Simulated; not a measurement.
# Calculated records

## Lattice dynamics of GaN (model cell, started as NiAs type)

The structure is hexagonal, space group P6_3/mmc (No. 194). The conventional cell has a = 2.969 Å, b = 2.969 Å, c = 5.041 Å, α = 90.00°, β = 90.00°, γ = 120.00°. Nearest to Ga lie 6 N at 2.13 Å. Nearest to N lie 6 Ga at 2.13 Å. Farther neighbours and most contacts between anions are not listed.

```yaml
method: DFT PBEsol, scalar-relativistic, plane waves, PAW; PAW set soft_1
program: unnamed code
settings_of_one_run: cutoff 420 eV, 12×12×8 k-mesh, 3×3×2 q-mesh, fixed occupations, PAW set soft 1
cost: 7 runs, 12 min in all on 4 threads of AMD EPYC 7R13 (Zen 3), shared host (the runs of this entry)
notes: The structure was built from a prototype and need not be the compound’s stable phase. The program’s warnings: phonon interpolation lacks quadrupole term and vibrations at or below zero. The program warns that the interpolation holds no quadrupole term, so branches close to Γ can be off in this crystal. The PAW files were made for PBE and serve the other functionals too. The starting cell was built on a prototype and not taken from a measurement, so the phase need not exist. With the macroscopic field of the longitudinal modes the top of the zone-centre spectrum lies at 630 cm⁻¹, against 598 cm⁻¹ without it. With the field response the log warns that the k mesh is coarse for the force constants too, so the frequencies may not be converged. The q mesh stands for a supercell only 8.9 Å across, so branches between the solved wavevectors are rough. These are harmonic frequencies at zero temperature: anharmonic shifts, linewidths and thermal expansion are left out.
space_group_after_relaxation_within_0p01_a: P6_3/mmc
volume_per_atom: 9.62 Å³
gap_on_the_k_mesh: 1.21 eV
highest_optical_mode_at_the_zone_centre_no_lo_to_term: 598 cm⁻¹
top_of_the_zone_centre_spectrum_with_the_field: 630 cm⁻¹
lowest_optical_zone_centre_mode: -19.7 cm⁻¹
mean_high_frequency_dielectric_constant: 8.91
largest_born_charge_third_of_the_trace: 3.54 e
lowest_mode_on_the_q_mesh_acoustic_modes_at_gamma_apart: -19.7 cm⁻¹
highest_frequency_on_the_path_or_at_a_solved_wavevector: 630 cm⁻¹
imaginary_modes_on_the_3x3x2_q_mesh: yes
```

Modes are clearly imaginary (beyond 10i cm⁻¹) at 1 of the 6 irreducible wavevectors, most at Γ (19.7i cm⁻¹), so this structure is not a minimum of the energy. Without the field, the optical modes at Γ span -20 to 598 cm⁻¹ (negative means imaginary).

[Logs are printed without paths, hosts, clocks, repeated set-up lines and the standing remarks that a program may print on its own settings, such as how far it seeks lower states.]

[Hosts, paths, dates, database ids (printed as entryN), source tags and the programs' standing remarks are cut or masked in the printed files.]
